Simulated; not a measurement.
Planning a run of the program on AlAs (honeycomb monolayer). The input:

```yaml
crystal:
  lattice:
    - [4.0571401681, 0.0, 0.0]
    - [-2.0285700841, 3.5135864523, 0.0]
    - [0.0, 0.0, 36.1]
  atoms:
    - { symbol: Al, position: [0.3333333333, 0.6666666667, 0.4939556808] }
    - { symbol: As, position: [0.6666666667, 0.3333333333, 0.5060443192] }
  periodic: [true, true, false]
kpoints:
  mp_grid: { grid: [3, 3, 1] }
hamiltonian:
  xc: pbe
  pseudopotentials: { kind: paw, paw: { folder: soft_1 } }
scf:
  occupations: { method: fixed }
gw:
  n_empty_bands: 463
  ecut_chi: 54.0
  qp_bands: [v2, c2]
  qp_kpoints: band_edges
  screening: { model: contour_deformation }
```

```sh
dft run input.yaml --threads 8 --pin off --max-ram 17510MiB --backend cpu --events-out ev --progress --plain --runs-dir out
```

Q: How long will it take on 8 threads of Arm Neoverse V1, shared host, and how much memory?

It took 50 s; on shared hardware allow 25 s to 100 s. Peak host memory was 4.3 GiB. The sizes that set the cost: 10057 plane waves a state, 3 irreducible k points, 472 bands summed, 505 plane waves in the screening and 9 SCF cycles.

The screening grows as filled bands × empty bands × pairs of k points, times the square of the screening basis for the matrix.

[Paths, hosts, dates, memory and timing lines, banners, echoed tables and standing remarks are left out of the program output.]

[Logs are printed without paths, hosts, clocks, repeated set-up lines and the standing remarks that a program may print on its own settings, such as how far it seeks lower states.]

[Runs of the session that timed out or met a known fault of the program may be left out.]

[Cells called generated may have been cut or substituted from an entry of the Crystallography Open Database or the Materials Project.]

[Hosts, paths, dates, database ids (printed as entryN), source tags and the programs' standing remarks are cut or masked in the printed files.]
